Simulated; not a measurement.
1T-MgF2 bilayer (AB) in a perpendicular field. The cell holds 6 atoms: 4 F and 2 Mg. Cell: a = 3.108 Å, b = 3.108 Å, c = 24.202 Å, α = 90.0°, β = 90.0°, γ = 120.0°. Regions: layer 1: 1T-MgF2, 3 atoms (2 F and 1 Mg); layer 2: 1T-MgF2, 3 atoms (2 F and 1 Mg). Vacuum lies along c. The calculation used plane-wave DFT, PBE-D4, built-in PAW (and 2 further levels or steps), with cutoff 420 eV, 18×18×1 k-mesh, smearing width 0.05 eV, 2 layers, stack 1T-MgF2 bilayer (AB) in one of its runs. The gap without field is 7.15 eV, the ionisation energy, upper face is 9.64 eV and the electron affinity, upper face is 2.49 eV. The equivalent conductor thickness, atoms held is 4.06 Å and the equivalent conductor thickness, atoms relaxed is 6.25 Å. It took 11 runs, 16 min in all on 2 threads of Arm Neoverse N1, shared host (the runs of this entry). The induced dipole equals that of a perfect conductor 4.06 Å thick, while the outer atoms lie 6.20 Å apart; an out-of-plane ε follows only once a thickness t is chosen, by 1 − 1/ε = 4.06 Å / t. The gap goes from 7.15 eV to 6.51 eV at 0.35 V/Å. In a field the lowest empty level of a wide-gap layer can be a state in the vacuum, whose place depends on the cell. The program's warnings: xc potential rough in thin density. Semilocal functionals give gaps that are too small, and excitons are not included.

[Hosts, paths, dates, database ids (printed as entryN), source tags and the programs' standing remarks are cut or masked in the printed files.]

[Maps of the electrostatic potential energy from the program leave out the sawtooth potential of an applied field or a dipole correction, so their vacuum need not be flat; planar profiles and work functions include it.]
